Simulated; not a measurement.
# Quasiparticle gap of SnC (honeycomb monolayer)

Aim: the quasiparticle gap of SnC (honeycomb monolayer), starting from PBEsol.

Calculated with an electronic-structure code; PBEsol, then G0W0 on it, plane waves, PAW.

Report form: the programs' logs are mostly left out.

### 1. Set-up

The cell holds 2 atoms: 1 Sn and 1 C. Cell: a = 3.556 Å, b = 3.556 Å, c = 23.200 Å, α = 90.0°, β = 90.0°, γ = 120.0°. Vacuum lies along c.

The structure was relaxed with PBEsol-D3(BJ). The runs that relaxed it are not among those shown. The Coulomb interaction is cut off across the vacuum.

### 2. The PBEsol band structure

Levels along a band path, at the cheap level, show where the edges lie and whether the meshes to come will hold them.

This step: DFT, PBEsol, plane waves, PAW; PAW set soft_1.

Contents of input.yaml:

```yaml
crystal:
  lattice:
    - [3.5557480248, 0.0, 0.0]
    - [-1.7778740124, 3.0793681189, 0.0]
    - [0.0, 0.0, 23.2]
  atoms:
    - { symbol: Sn, position: [0.3333333333, 0.6666666667, 0.5] }
    - { symbol: C, position: [0.6666666667, 0.3333333333, 0.5] }
  periodic: [true, true, false]
kpoints:
  mp_grid: { grid: [6, 6, 1] }
  band_path:
    path:
      - [0, 0, 0]
      - [0.5, 0, 0]
      - [0.3333333333333, 0.3333333333333, 0]
      - [0, 0, 0]
    npoints: 10
hamiltonian:
  xc: pbesol
  pseudopotentials: { kind: paw, paw: { folder: soft_1 }, xc_functional: pbe }
scf:
  occupations: { method: fermi_dirac, width: 0.02 }
  n_extra_bands: 4
output:
  eigenvalues: true
  write_density: true
  write_potential: true
  elf: true
  volumetric_format: npy
```

Run with:

```
dft run input.yaml --threads 4 --pin off --max-ram 17510MiB --backend cpu --events-out ev --progress --plain --runs-dir out
```

Run time: 2.3 s. Hardware: 4 threads of Arm Neoverse V1, shared host; peak memory 0.48 GiB.

This step gave:

- filled bands: 9
- gap: 1.161 eV
- valence top at: K
- conduction bottom at: Γ
- least direct gap: 1.766 eV
- cell height: 23.2 Å
- thickness between outer atoms: 0 Å
- ionisation potential (top face): 4.614 eV
- electron affinity (top face): 3.454 eV

The gap is indirect, with the least direct gap 0.61 eV higher.

Electronic bands along the path, in eV, zero at the top of the highest nominally filled band:

```tsv
point	band 6	band 7	band 8	band 9	band 10	band 11	band 12	band 13
Γ	-12.46	-3.08	-0.61	-0.61	1.16	4.09	4.11	5.22
halfway	-11.66	-4.23	-2.18	-1.74	2.81	4.07	4.88	5.68
M	-10.04	-7.35	-2.60	-0.57	2.24	2.84	6.52	7.45
halfway	-9.83	-7.24	-3.78	-0.35	2.22	4.24	6.69	7.00
K	-9.49	-7.22	-4.77	0.00	2.07	5.33	6.38	7.34
halfway	-11.39	-4.66	-2.53	-1.89	3.52	3.87	5.43	5.92
Γ	-12.46	-3.08	-0.61	-0.61	1.16	4.09	4.11	5.22
```

ELF in the ca plane at fractional y = 0.333, with atoms of C within 0.2 Å of it. It is the smooth field of the valence electrons, not physical close to the nuclei.

Values, 5 rows by 16 columns, each cell a mean:
```
0.00 0.00 0.00 0.00 0.00 0.04 0.31 0.68 0.71 0.48 0.11 0.01 0.00 0.00 0.00 0.00
0.00 0.00 0.00 0.00 0.00 0.07 0.42 0.67 0.44 0.61 0.16 0.01 0.00 0.00 0.00 0.00
0.00 0.00 0.00 0.00 0.00 0.04 0.32 0.68 0.71 0.50 0.11 0.01 0.00 0.00 0.00 0.00
0.00 0.00 0.00 0.00 0.00 0.02 0.16 0.33 0.34 0.25 0.05 0.00 0.00 0.00 0.00 0.00
0.00 0.00 0.00 0.00 0.00 0.02 0.16 0.32 0.32 0.24 0.05 0.00 0.00 0.00 0.00 0.00
```
Columns run along c (16.0 Å, from fractional 0.16 to 0.84 of the cell), rows up along a (3.6 Å). Atoms in or near the plane, at fractional coordinates: C at (0.50, 0.67).

Valence density in the ca plane at fractional y = 0.333, with atoms of C within 0.2 Å of it. It is the smooth field of the valence electrons, not physical close to the nuclei.

Ten steps, logarithmic in the rise over the least value, from '0' (0.0 e/Å³) to '9' (1.6 e/Å³), each cell a mean:
```
00000000000000000124678764310000000000000000
00000000000000000135799975310000000000000000
00000000000000000135899985320000000000000000
00000000000000000135799985320000000000000000
00000000000000000135688875310000000000000000
00000000000000000124567754210000000000000000
00000000000000000124566654210000000000000000
00000000000000000123566654210000000000000000
00000000000000000124567654210000000000000000
```
Columns run along c (16.0 Å, from fractional 0.16 to 0.84 of the cell), rows up along a (3.6 Å). Atoms in or near the plane, at fractional coordinates: C at (0.50, 0.67).

### 3. One-shot GW

Now the one-shot GW correction: screening in the RPA, then the self-energy of the levels asked for. This step takes PAW set soft_1 files.

This step: G0W0 on PBEsol, plane waves, PAW; PAW set soft_1.

input.yaml, the sections that differ from step 2:

```yaml
kpoints:
  mp_grid: { grid: [6, 6, 1] }
scf:
  occupations: { method: fixed }
  convergence: { dr2_threshold: 1.0e-10 }
gw:
  n_empty_bands: 302
  ecut_chi: 65.0
  qp_bands: [v2, c2]
  qp_kpoints: band_edges
  screening: { model: contour_deformation }
# crystal, hamiltonian: as in step 2
# output: removed
```

It took 82 s on 4 threads; peak memory 2.1 GiB.

Numbers from this step:

* bands summed: 311
* plane waves in the screening matrix: 313
* q-points in the mesh: 36
* G0W0 gap on the mesh: 2.275 eV
* k of the valence top: 0.3333, 0.3333, 0
* k of the conduction bottom: 0, 0, 0
* starting gap on the mesh: 1.161 eV
* Z at the valence top: 0.6914
* Z at the conduction bottom: 0.7304
* least direct G0W0 gap on the computed points: 2.825 eV

The gap on the mesh goes from 1.16 eV to 2.27 eV, a correction of +1.11 eV. Between the two edge states, bare exchange in place of the xc potential would open the gap by 5.91 eV, and correlation takes back 4.80 eV.

Limits: finite bands, cutoff and mesh; coarse mesh for a sheet; no spin-orbit coupling. v1 is the top filled band, c1 the lowest empty one. The levels before and after the correction (eV, zero at the valence-band top of each column):

```tsv
	conduction bottom	valence top
Kohn-Sham	1.16	0.00
G0W0	2.27	0.00
```

```tsv
	level	occupation	energy (eV)
Kohn-Sham	Γ v2-v1	2	-0.605
Kohn-Sham	Γ c1	0	1.161
Kohn-Sham	Γ c2	0	4.086
Kohn-Sham	(0.333 0.333 0) v2	2	-4.767
Kohn-Sham	(0.333 0.333 0) v1	2	0.000
Kohn-Sham	(0.333 0.333 0) c1	0	2.074
Kohn-Sham	(0.333 0.333 0) c2	0	5.331
G0W0	Γ v2-v1	2	-0.550
G0W0	Γ c1	0	2.275
G0W0	Γ c2	0	4.597
G0W0	(0.333 0.333 0) v2	2	-4.842
G0W0	(0.333 0.333 0) v1	2	0.000
G0W0	(0.333 0.333 0) c1	0	2.923
G0W0	(0.333 0.333 0) c2	0	6.518
```

How the two edges are built up, in eV (the quasiparticle level is the starting level plus Σx plus Σc less Vxc):

```tsv
run	edge	start	Σx	Σc	Vxc	Z	QP
G0W0	valence top	-4.61	-15.47	1.52	-13.60	0.69	-4.96
G0W0	conduction bottom	-3.45	-9.85	-3.27	-13.90	0.73	-2.68
```

### 4. What spin-orbit coupling does to the gap

The many-body steps leave out spin-orbit coupling, so its effect is taken from a two-component run, with twice the bands.

This step: DFT, PBEsol with spin-orbit coupling, plane waves, PAW; PAW set soft_1.

Contents of input.yaml:

```yaml
crystal:
  lattice:
    - [3.5557480248, 0.0, 0.0]
    - [-1.7778740124, 3.0793681189, 0.0]
    - [0.0, 0.0, 23.2]
  atoms:
    - { symbol: Sn, position: [0.3333333333, 0.6666666667, 0.5] }
    - { symbol: C, position: [0.6666666667, 0.3333333333, 0.5] }
  periodic: [true, true, false]
kpoints:
  mp_grid: { grid: [6, 6, 1] }
  band_path:
    path: [[0.0, 0.0, 0.0], [0.5, 0.0, 0.0], [0.3333333333, 0.3333333333, 0.0]]
    npoints: 1
hamiltonian:
  xc: pbesol
  pseudopotentials: { kind: paw_fr, paw: { folder: soft_1 }, xc_functional: pbe }
scf:
  occupations: { method: fermi_dirac, width: 0.02 }
  n_extra_bands: 8
magnetization:
  noncollinear: true
  spin_orbit: true
output:
  eigenvalues: true
  write_density: true
  write_potential: true
  elf: true
  volumetric_format: npy
```

Run time: 6.8 s. Hardware: 4 threads; peak memory 0.85 GiB; 25 s of CPU time.

This step gave:

```
gap                             : 1.159 eV
valence top at                  : K
conduction bottom at            : Γ
least direct gap                : 1.715 eV
cell height                     : 23.2 Å
thickness between outer atoms   : 0 Å
ionisation potential (top face) : 4.609 eV
electron affinity (top face)    : 3.451 eV
```

The gap is that of PBEsol.

With spin-orbit coupling the PBEsol gap goes from 1.161 eV to 1.159 eV, a change of −0.002 eV, read at the same corners and edge points and on the mesh. Added to the G0W0 gap, 2.275 eV, it gives 2.273 eV.

### 5. What came out

```
PBEsol gap                 : 1.16 eV, indirect
G0W0 gap on the mesh       : 2.27 eV, from k = (0.333, 0.333, 0.000) to k = Γ
with the spin-orbit change : 2.27 eV
GW settings                : 6×6×1 mesh, 302 empty bands, screening to 65 eV, PAW set soft_1 files
known limits               : not at the basis limit; coarse mesh for a sheet
```

**Reading.** G0W0 changes the gap by +1.11 eV, from 1.16 eV to 2.27 eV on the mesh: the valence edge shifts by −0.34 eV and the conduction edge by +0.77 eV on the run's own scale; in a sheet such absolute shifts are far from their band limit. Z is 0.69 and 0.73 at the edges. The GW step took 82 s, about 36 times the 2.3 s of the PBEsol step. The run is at finite bands, cutoff and mesh; with a second rung (133 bands and 36 eV gave 2.14 eV, 311 bands and 65 eV 2.27 eV), a line in one over the bands estimates the limit at 2.38 eV on this mesh. The mesh in the plane is coarse for a sheet; gap and any exciton binding can still move on denser ones.

[Paths, hosts, dates, memory and timing lines, banners, echoed tables and standing remarks are left out of the program output.]

[Logs are printed without paths, hosts, clocks, repeated set-up lines and the standing remarks that a program may print on its own settings, such as how far it seeks lower states.]

[Runs of the session that timed out or met a known fault of the program may be left out.]

[Cells called generated may have been cut or substituted from an entry of the Crystallography Open Database or the Materials Project.]

[Hosts, paths, dates, database ids (printed as entryN), source tags and the programs' standing remarks are cut or masked in the printed files.]
